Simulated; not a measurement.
# The stack of 2H-MoS2 under honeycomb GeC, shifted by two thirds of the diagonal between two gates

Wanted: Fermi level and gate voltage of the stack of 2H-MoS2 under honeycomb GeC, shifted by two thirds of the diagonal as it is charged.

Main program and level: unnamed code; plane-wave DFT, PBE-D3(BJ), built-in PAW, in the first sound run; inputs show where later runs differ.

## 1. The starting structure

The cell holds 5 atoms: 2 S, 1 Mo, 1 C and 1 Ge. Cell: a = 3.210 Å, b = 3.210 Å, c = 43.838 Å, α = 90.0°, β = 90.0°, γ = 120.0°. Regions: layer 1: 2H-MoS2, 3 atoms (2 S and 1 Mo); layer 2: honeycomb GeC, 2 atoms (1 C and 1 Ge). Vacuum lies along c.

## 2. Relaxing the slab

The starting cell is a guess, so the in-plane lattice and the atoms are relaxed first, with the slab cut off from its images along the normal.

input.yaml reads:

```yaml
crystal:
  lattice:
    - [3.21, 0.0, 0.0]
    - [-1.605, 2.7799415461, 0.0]
    - [0.0, 0.0, 43.8375977357]
  atoms:
    - { symbol: S, position: [0.3333333333, 0.6666666667, 0.4265744695] }
    - { symbol: Mo, position: [0.0, 0.0, 0.463786793] }
    - { symbol: S, position: [0.3333333333, 0.6666666667, 0.5009991165] }
    - { symbol: C, position: [0.3333333333, 0.6666666667, 0.5734255305] }
    - { symbol: Ge, position: [0.0, 0.0, 0.5734255305] }
  periodic: [true, true, false]
kpoints:
  mp_grid: { grid: [12, 12, 1] }
hamiltonian:
  xc: pbe
  dispersion: d3bj
scf:
  occupations: { method: fermi_dirac, width: 0.05 }
  convergence: { dr2_threshold: 1.0e-09 }
relax:
  f_tol: 0.004
  max_steps: 90
  cell: {}
output:
  write_potential: true
  write_density: true
  volumetric_format: npy
```

Command:

```
$ dft run input.yaml --threads 4 --pin off --max-ram 12288MiB --backend cpu --events-out ev --progress --plain --runs-dir out
```

Numbers of over 12 decimals in the logs are rounded to 6 here.

The log of the run:

```text
Warning: relax.cell: scf.convergence.dr2_threshold = 1e-9 eV is looser than the 1.85051797494e-10 eV advised for a relaxation that steers and ends on the stress (1e-10 eV for each atom of the cell: 5, times the square of relax.cell.stress_2d_tol = 0.05 N/m over 16.4 Å (the atoms' height at the walk's start and 5 Å past either face), 3.042e-2 GPa, over a crystal's default 0.05). What an SCF threshold leaves in a stress goes as its square root, and in the free energy as the threshold itself, and one threshold admits the most on a small cell: [figures from the program's tests cut] Set scf.convergence.dr2_threshold to 1.85051797494e-10 eV or tighter. [rest of the remark cut]
Engine: dft, aarch64-unknown-linux-gnu
Pseudopotentials: kind: paw
Pseudopotential: S, paw, valence charge 6, recommended cutoff 420 eV (normal), S.paw
Pseudopotential: Mo, paw, valence charge 14, recommended cutoff 420 eV (normal), Mo.paw
Pseudopotential: C, paw, valence charge 4, recommended cutoff 420 eV (normal), C.paw
Pseudopotential: Ge, paw, valence charge 14, recommended cutoff 420 eV (normal), Ge.paw
Functional definition: PBE
  parameter kappa = 0.804
  parameter beta = 0.066725
  exchange = pbe_x(kappa = kappa, mu = beta*pi^2/3)
  correlation = pbe_c(beta = beta)
Crystal: 5 atoms, lattice volume = 391.190 Å³
Basis set: ecut = 420 eV, 7791 PW (Γ), exchange–correlation on 48×48×600 points (8 copies of the dense FFT grid, shifted against one another)
Bands: 27, of which v1, the nominal top of the filled ones, is band 22 counted from 1 (21 counted from 0)
Symmetry: 6 space group operations
Space group: P3m1 (ITA 156), of the structure as read, at distance tolerance 7.3e-5 Å
k-points: 19 of 144 (time reversal used)
Non-local potential: S, projectors of the file, l = 0: 2, l = 1: 2, l = 2: 2
Non-local potential: Mo, projectors of the file, l = 0: 3, l = 1: 2, l = 2: 2, l = 3: 1
Non-local potential: C, projectors of the file, l = 0: 2, l = 1: 2, l = 2: 1
Non-local potential: Ge, projectors of the file, l = 0: 2, l = 1: 2, l = 2: 3, l = 3: 1
PAW form: soft (Blöchl's): semilocal exchange-correlation on the pseudo side does not see the compensation charge
PAW one-centre angular grid: S, 110 points (default); XC on 64 Gauss nodes
PAW one-centre angular grid: Mo, 590 points (default); XC on 64 Gauss nodes
PAW one-centre angular grid: C, 110 points (default); XC on 64 Gauss nodes
PAW one-centre angular grid: Ge, 590 points (default); XC on 64 Gauss nodes
Initial density: superposition of atomic densities (neutral atoms: chi_scale 0, normalization atom), corrected by the library's trained network
Initial wavefunctions: pseudopotential atomic-orbital guess
Functional: x = pbe(κ = 0.804, μ = 0.219515), c = pbe(β = 0.066725)
SCF iter   1: F=—  HF=-11308.174014 eV  |F-HF|=—  |Δ(HF+E_count)|=         —  Δρ=2.54e-3  dr2=6.05e-2  ethr=1.77e-3  ⟨swp⟩=14.3  Hψ=4023  notcnv=0
preconditioner: auto → Resta (q_TF=auto, 1.896 Å⁻¹)  ε∞=2.4  [insulator: Δε(μ)=1.607 eV  Ē_g=8.117 eV  σ=0.050 eV  W_gap=1.00  n_scr=26 (ndim 8)  ℏωp=9.6 eV  f_vac=0.760  D(μ)=0.00/eV (n_scr^D=0)  ε∞_Penn≈2.4  vacuum switching on, ρ_ref=4.8e-3 e/Å³]
SCF iter   2: F=—  HF=-11308.173646 eV  |F-HF|=—  |Δ(HF+E_count)|=   3.68e-4  Δρ=1.72e-3  dr2=6.33e-2  ethr=1.38e-4  ⟨swp⟩=4.0  Hψ=1306  notcnv=0  defer=2
SCF iter   3: F=—  HF=-11308.172319 eV  |F-HF|=—  |Δ(HF+E_count)|=   1.33e-3  Δρ=1.30e-3  dr2=3.84e-2  ethr=1.38e-4  ⟨swp⟩=3.1  Hψ=813  notcnv=0  defer=2
SCF iter   4: F=—  HF=-11308.170404 eV  |F-HF|=—  |Δ(HF+E_count)|=   1.92e-3  Δρ=7.21e-4  dr2=6.63e-3  ethr=8.72e-5  ⟨swp⟩=1.9  Hψ=724  notcnv=0  defer=1
SCF iter   5: F=—  HF=-11308.170324 eV  |F-HF|=—  |Δ(HF+E_count)|=   7.96e-5  Δρ=3.96e-4  dr2=1.98e-3  ethr=1.51e-5  ⟨swp⟩=3.0  Hψ=794  notcnv=0  defer=1
SCF iter   6: F=—  HF=-11308.170218 eV  |F-HF|=—  |Δ(HF+E_count)|=   1.06e-4  Δρ=1.02e-4  dr2=5.20e-5  ethr=4.49e-6  ⟨swp⟩=2.4  Hψ=711  notcnv=0  defer=1
SCF iter   7: F=—  HF=-11308.170314 eV  |F-HF|=—  |Δ(HF+E_count)|=   9.59e-5  Δρ=7.96e-5  dr2=8.68e-5  ethr=1.18e-7  ⟨swp⟩=3.2  Hψ=1166  notcnv=0  defer=1
SCF iter   8: F=—  HF=-11308.170299 eV  |F-HF|=—  |Δ(HF+E_count)|=   1.50e-5  Δρ=2.70e-5  dr2=8.43e-6  ethr=1.18e-7  ⟨swp⟩=2.3  Hψ=862  notcnv=0  defer=1
SCF iter   9: F=—  HF=-11308.170297 eV  |F-HF|=—  |Δ(HF+E_count)|=   2.10e-6  Δρ=9.09e-6  dr2=5.92e-7  ethr=1.92e-8  ⟨swp⟩=2.9  Hψ=929  notcnv=0  defer=1
SCF iter  10: F=—  HF=-11308.170148 eV  |F-HF|=—  |Δ(HF+E_count)|=   1.49e-4  Δρ=3.11e-6  dr2=3.82e-8  ethr=1.34e-9  ⟨swp⟩=3.1  Hψ=1097  notcnv=0  defer=1
SCF iter  11: F=—  HF=-11308.170148 eV  |F-HF|=—  |Δ(HF+E_count)|=   2.02e-8  Δρ=8.23e-7  dr2=2.92e-9  ethr=8.68e-11  ⟨swp⟩=3.2  Hψ=982  notcnv=0  defer=1
SCF iter  12: F=-11308.170148 eV  HF=-11308.170148 eV  |F-HF|=9.20e-10  |Δ(HF+E_count)|=   6.01e-9  Δρ=1.89e-7  dr2=1.48e-10  ethr=2.27e-12  ⟨swp⟩=12.6  Hψ=4233  notcnv=0
SCF 1 converged in 12 iterations: F = -11308.170148 eV  dr2 = 1.48e-10
  greatest PAW one-centre occupation: 0.998 electrons in one spin orbital (limit 2), on the Ge atom at site 4 (counted from 0), in its partial waves of l = 2
relax step   1: F+E_penalty+E_count = -11308.17014766 eV  Δ(F+E_penalty+E_count) = +0.000e0 eV  max|allowed force component| = 1.570e0 eV/Å  Δτ_max = 0.0000 Å  P = -3.961 N/m  Ω = 391.190 Å³  fix = [c, alpha, beta]  reactions: c +0.000 N/m  (12 SCF iters, accepted)
Crystal: 5 atoms, lattice volume = 391.157 Å³
Basis set: ecut = 420 eV, 7767 PW (Γ), exchange–correlation on 48×48×600 points (8 copies of the dense FFT grid, shifted against one another)
Initial density: handed on by an earlier stage of this run
Initial wavefunctions: those handed on with the density
iter 1 solved again at ethr=4.34e-4 eV; its pass at ethr=3.10e-3 eV (dr2=1.91e-1 eV) is discarded
SCF iter   1: F=—  HF=-11308.329323 eV  |F-HF|=—  |Δ(HF+E_count)|=         —  Δρ=6.55e-3  dr2=2.05e-1  ethr=4.34e-4  ⟨swp⟩=2.1  Hψ=3896  notcnv=0
preconditioner: auto → Resta (q_TF=auto, 1.896 Å⁻¹)  ε∞=2.3  [insulator: Δε(μ)=0.755 eV  Ē_g=8.388 eV  σ=0.050 eV  W_gap=1.00  n_scr=26 (ndim 8)  ℏωp=9.6 eV  f_vac=0.759  D(μ)=0.00/eV (n_scr^D=0)  ε∞_Penn≈2.3  vacuum switching on, ρ_ref=5.1e-3 e/Å³]
SCF iter   2: F=—  HF=-11308.288411 eV  |F-HF|=—  |Δ(HF+E_count)|=   4.09e-2  Δρ=3.22e-3  dr2=5.15e-2  ethr=4.34e-4  ⟨swp⟩=3.6  Hψ=861  notcnv=0
SCF iter   3: F=—  HF=-11308.287720 eV  |F-HF|=—  |Δ(HF+E_count)|=   6.91e-4  Δρ=2.19e-3  dr2=3.89e-2  ethr=1.17e-4  ⟨swp⟩=2.7  Hψ=1175  notcnv=0  defer=2
[...]
SCF iter   9: F=—  HF=-11308.321703 eV  |F-HF|=—  |Δ(HF+E_count)|=   1.48e-4  Δρ=9.58e-6  dr2=3.23e-7  ethr=7.55e-9  ⟨swp⟩=3.0  Hψ=1059  notcnv=0
SCF iter  10: F=—  HF=-11308.321704 eV  |F-HF|=—  |Δ(HF+E_count)|=   3.40e-7  Δρ=3.22e-6  dr2=4.06e-8  ethr=7.34e-10  ⟨swp⟩=3.0  Hψ=1056  notcnv=0
SCF iter  11: F=—  HF=-11308.321704 eV  |F-HF|=—  |Δ(HF+E_count)|=   7.99e-8  Δρ=1.00e-6  dr2=5.75e-9  ethr=9.23e-11  ⟨swp⟩=3.2  Hψ=1096  notcnv=0
SCF iter  12: F=—  HF=-11308.321704 eV  |F-HF|=—  |Δ(HF+E_count)|=   1.14e-8  Δρ=2.95e-7  dr2=1.12e-9  ethr=2.27e-12  ⟨swp⟩=12.8  Hψ=4243  notcnv=0
SCF iter  13: F=-11308.321704 eV  HF=-11308.321704 eV  |F-HF|=6.00e-10  |Δ(HF+E_count)|=  9.93e-10  Δρ=2.35e-7  dr2=7.84e-10  ethr=2.27e-12  ⟨swp⟩=10.6  Hψ=3553  notcnv=0
SCF 3 converged in 13 iterations: F = -11308.321704 eV  dr2 = 7.84e-10
relax step   3: F+E_penalty+E_count = -11308.32170388 eV  Δ(F+E_penalty+E_count) = -3.848e-2 eV  max|allowed force component| = 3.019e-1 eV/Å  Δτ_max = 0.1933 Å  P = -1.379 N/m  Ω = 389.707 Å³  energy of the carried Pulay correction = +1.614e-4 eV  fix = [c, alpha, beta]  reactions: c -0.000 N/m  (13 SCF iters, accepted)
[...]
relax step   4: F+E_penalty+E_count = -11308.33184930 eV  Δ(F+E_penalty+E_count) = -1.015e-2 eV  max|allowed force component| = 4.188e-2 eV/Å  Δτ_max = 0.1037 Å  P = -0.598 N/m  Ω = 389.030 Å³  energy of the carried Pulay correction = +2.354e-4 eV  fix = [c, alpha, beta]  reactions: c -0.000 N/m  (12 SCF iters, accepted)
[...]
relax step   5: F+E_penalty+E_count = -11308.33235338 eV  Δ(F+E_penalty+E_count) = -5.041e-4 eV  max|allowed force component| = 1.779e-3 eV/Å  Δτ_max = 0.0105 Å  P = -0.198 N/m  Ω = 388.374 Å³  energy of the carried Pulay correction = +3.071e-4 eV  fix = [c, alpha, beta]  reactions: c -0.000 N/m  (9 SCF iters, accepted)
[...]
relax step   6: F+E_penalty+E_count = -11308.33246120 eV  Δ(F+E_penalty+E_count) = -1.078e-4 eV  max|allowed force component| = 4.552e-3 eV/Å  Δτ_max = 0.0050 Å  P = -0.003 N/m  Ω = 387.990 Å³  energy of the carried Pulay correction = +3.492e-4 eV  fix = [c, alpha, beta]  reactions: c -0.000 N/m  (10 SCF iters, accepted)
[...]
relax step   7: F+E_penalty+E_count = -11308.33246523 eV  Δ(F+E_penalty+E_count) = -4.029e-6 eV  max|allowed force component| = 8.314e-4 eV/Å  Δτ_max = 0.0009 Å  P = +0.001 N/m  Ω = 387.966 Å³  energy of the carried Pulay correction = +3.518e-4 eV  fix = [c, alpha, beta]  reactions: c +0.000 N/m  (7 SCF iters, accepted)
Initial wavefunctions: pseudopotential atomic-orbital guess (no wavefunctions were taken with the density)
iter 1 solved again at ethr=9.77e-8 eV; its pass at ethr=3.10e-3 eV (dr2=4.30e-5 eV) is discarded
SCF iter   1: F=—  HF=-11308.332249 eV  |F-HF|=—  |Δ(HF+E_count)|=         —  Δρ=9.36e-6  dr2=5.62e-8  ethr=9.77e-8  ⟨swp⟩=6.7  Hψ=6798  notcnv=0
preconditioner: auto → Resta (q_TF=auto, 1.898 Å⁻¹)  ε∞=2.3  [insulator: Δε(μ)=0.774 eV  Ē_g=8.293 eV  σ=0.050 eV  W_gap=1.00  n_scr=26 (ndim 8)  ℏωp=9.6 eV  f_vac=0.756  D(μ)=0.00/eV (n_scr^D=0)  ε∞_Penn≈2.3  vacuum switching on, ρ_ref=5.0e-3 e/Å³]
SCF iter   2: F=—  HF=-11308.332111 eV  |F-HF|=—  |Δ(HF+E_count)|=   1.39e-4  Δρ=4.71e-6  dr2=1.43e-8  ethr=1.28e-10  ⟨swp⟩=4.5  Hψ=1599  notcnv=0
SCF iter   3: F=—  HF=-11308.332111 eV  |F-HF|=—  |Δ(HF+E_count)|=   3.57e-8  Δρ=1.66e-6  dr2=1.02e-8  ethr=3.26e-11  ⟨swp⟩=3.5  Hψ=1098  notcnv=0
SCF iter   4: F=—  HF=-11308.332111 eV  |F-HF|=—  |Δ(HF+E_count)|=   2.77e-9  Δρ=8.33e-7  dr2=5.30e-9  ethr=2.32e-11  ⟨swp⟩=2.2  Hψ=700  notcnv=0
SCF iter   5: F=-11308.332111 eV  HF=-11308.332111 eV  |F-HF|=2.91e-11  |Δ(HF+E_count)|=  3.86e-10  Δρ=2.30e-7  dr2=1.89e-10  ethr=2.27e-12  ⟨swp⟩=14.6  Hψ=4644  notcnv=0
SCF 8 converged in 5 iterations: F = -11308.332111 eV  dr2 = 1.89e-10
relax step   8: F+E_penalty+E_count = -11308.33211084 eV  Δ(F+E_penalty+E_count) = +3.544e-4 eV  max|allowed force component| = 8.332e-4 eV/Å  Δτ_max = 0.0000 Å  P = -0.004 N/m  Ω = 387.966 Å³  fix = [c, alpha, beta]  reactions: c -0.000 N/m  stress off target by 3.60e-3 N/m on what of the cell is left free  SCF on the basis re-selected at this cell (its energy is not comparable with the rows above)  (5 SCF iters)
basis re-selected at this cell: Δ(F+E_penalty+E_count) = +3.544e-4 eV, ΔP = -0.004 N/m vs the last step (what re-selecting the basis moved, of the pressure what is left beyond the Pulay correction that the steps carried, after the strain that the cell walked since its last selection, with what the two solves' SCF thresholds leave and, on support functions, any second-order correction that the steps lacked; it is no m [...]
WARN: The output density's exchange-correlation potential varies sharply where the density is thin. Do not read a vacuum level from v_tot or v_xc, or from such a field of the output density. On a cell that repeats whose density bears no net charge and no dipole along the vacuum's axis use v_es (v_loc + v_h of the components); under efield.dipole_correction with no amplitude use v_es + v_field, which holds any externa [...]
SCF converged after 5 iterations
Free energy (F): -11308.332111 eV
Harris-Foulkes:  -11308.332111 eV  (|F-HF|=2.91e-11)
Internal energy: -11308.332100 eV  (E = F + TS)
E sigma→0 (E₀):  -11308.332105 eV
Entropy (-TS):   -0.000011 eV (-0.002 meV/atom)
Fermi energy:    -4.618927 eV
--- Per-component energies (eV) ---
  E_band       = -952.092752
  E_kinetic    = 855.368155
  E_local      = -160550.259192  (includes V_loc(G=0)·N_el)
  E_nonlocal   = 647.379522
  E_hartree    = 79549.590894
  E_xc         = -501.083844
  E_vxc        = -527.759533  (∫ρ·V_xc dr)
  E_paw        = -6522.425955  (= ΣΔE_a)
  E_vpaw       = -476.003215  (= ΣTr[D̂ρ^β])
  E_aug_tail   = 0.000357  (compensation charges beyond the density's cutoff)
  E_ewald      = 75214.472984
  E_disp       = -1.375021  (pairwise vdW)
  E_smearing   = -0.000011  (= −TS)
  E_closure    = -0.000000  (closes the sum)
  Σ components = -11308.332111   (vs F -11308.332111, Δ=0.00e0)
--- Forces (eV/Å), atoms counted from 1 ---
  atom   1  S      0.00000000    -0.00000000     0.00045439
  atom   2  Mo     0.00000000    -0.00000000    -0.00008704
  atom   3  S      0.00000000    -0.00000000    -0.00031273
  atom   4  C      0.00000000     0.00000000     0.00077958
  atom   5  Ge     0.00000000    -0.00000000    -0.00083299
  max |Σ_I F_I| component: 1.21e-6 eV/Å
--- 2D stress c σ (N/m, compression-positive) ---
       -0.003604      -0.000000      -0.000000
       -0.000000      -0.003604      -0.000000
       -0.000000      -0.000000      -0.000000
  P = ½ c Tr σ = -0.0036 N/m
--- Band table (eV; the first three rows and the last of 19) ---
  k-point 0: bands = [... 18 lower, -7.3828, -6.0426, -6.0426, -5.7229, -3.1029, -3.1029, -2.8323, -2.8323, ... 1 higher]
  k-point 1: bands = [... 18 lower, -6.9329, -6.7175, -6.2387, -5.7837, -3.2344, -3.0995, -2.9516, -2.9194, ... 1 higher]
  k-point 2: bands = [... 18 lower, -7.9207, -6.8128, -6.7150, -6.0447, -3.5033, -3.2798, -3.2163, -2.5104, ... 1 higher]
  k-point 18: bands = [... 18 lower, -8.6859, -7.9646, -5.8587, -5.0054, -4.2315, -2.8767, -2.7601, -2.2913, ... 1 higher]
  the weakly bound empty levels are not read free of the cell's end (no_gap_told)
--- Relaxed structure (7 steps of the walk, 7 accepted, 1 SCFs on fresh bases) ---
  F+E_penalty+E_count = -11308.33211084 eV   max|allowed force component| = 8.332e-4 eV/Å   (the final SCF, on the basis selected at the relaxed cell)
  cell:  # Å, volume = 387.9659 Å³
    - [3.196746, -9.810039267826327e-19, 0]
    - [-1.598373, 2.768463, 0]
    - [0, 0, 43.8375977357]
  atoms:
    - { symbol: S, position: [0.333333, 0.666667, 0.425589] }
    - { symbol: Mo, position: [0, -3.3306690740693444e-17, 0.461015] }
    - { symbol: S, position: [0.333333, 0.666667, 0.496442] }
    - { symbol: C, position: [0.333333, 0.666667, 0.577795] }
    - { symbol: Ge, position: [0, -3.330669074069333e-17, 0.577371] }
```

The job ended after 51 s (4 threads of Arm Neoverse V1, shared host; peak memory 0.78 GiB).

Relaxation path:

| step | energy less that of the first step (eV) | largest force component (eV/Å) | volume (Å³) |
| --- | --- | --- | --- |
| 1 | 0.0000 | 1.5700 | 391.19 |
| 2 | -0.1131 | 0.9370 | 391.16 |
| 3 | -0.1516 | 0.3019 | 389.71 |
| 4 | -0.1617 | 0.0419 | 389.03 |
| 5 | -0.1622 | 0.0018 | 388.37 |
| 6 | -0.1623 | 0.0046 | 387.99 |
| 7 | -0.1623 | 0.0008 | 387.97 |
| 8* | -0.1620 | 0.0008 | 387.97 |

Relaxation steps marked * repeat the geometry before them on a plane-wave basis chosen anew for their cell, so energy and pressure can jump there.

Forces are held to the 6 operations that the run works with; a distortion that breaks them can't arise in this run.

| cell as run | before | after | change |
| --- | --- | --- | --- |
| a (Å) | 3.210 | 3.197 | -0.4 % |
| b (Å) | 3.210 | 3.197 | -0.4 % |

The atoms that moved most (Å, along periodic axes as changes of fractional coordinates times the final cell, across vacuum about the mean position):

| atom | dx | dy | dz | length |
| --- | --- | --- | --- | --- |
| S3 | 0.000 | 0.000 | -0.200 | 0.200 |
| C4 | 0.000 | 0.000 | 0.192 | 0.192 |
| Ge5 | 0.000 | 0.000 | 0.173 | 0.173 |
| Mo2 | 0.000 | 0.000 | -0.121 | 0.121 |
| S1 | 0.000 | 0.000 | -0.043 | 0.043 |

Final coordinates:

```cif
data_structure
_symmetry_space_group_name_H-M 'P 1'
_symmetry_Int_Tables_number 1
_cell_length_a 3.1967
_cell_length_b 3.1967
_cell_length_c 43.8376
_cell_angle_alpha 90.000
_cell_angle_beta 90.000
_cell_angle_gamma 120.000
_cell_volume 387.97
loop_
_atom_site_label
_atom_site_type_symbol
_atom_site_fract_x
_atom_site_fract_y
_atom_site_fract_z
_atom_site_occupancy
S1 S 0.33333 0.66667 0.42559 1
Mo2 Mo 0.00000 0.00000 0.46102 1
S3 S 0.33333 0.66667 0.49644 1
C4 C 0.33333 0.66667 0.57779 1
Ge5 Ge 0.00000 0.00000 0.57737 1
```

The lattice constant a goes from 3.210 to 3.197 Å.

(Continued in part 2 of 4.)

[Logs are printed without paths, hosts, clocks, repeated set-up lines and the standing remarks that a program may print on its own settings, such as how far it seeks lower states.]

[Hosts, paths, dates, database ids (printed as entryN), source tags and the programs' standing remarks are cut or masked in the printed files.]

[Maps of the electrostatic potential energy from the program leave out the sawtooth potential of an applied field or a dipole correction, so their vacuum need not be flat; planar profiles and work functions include it.]
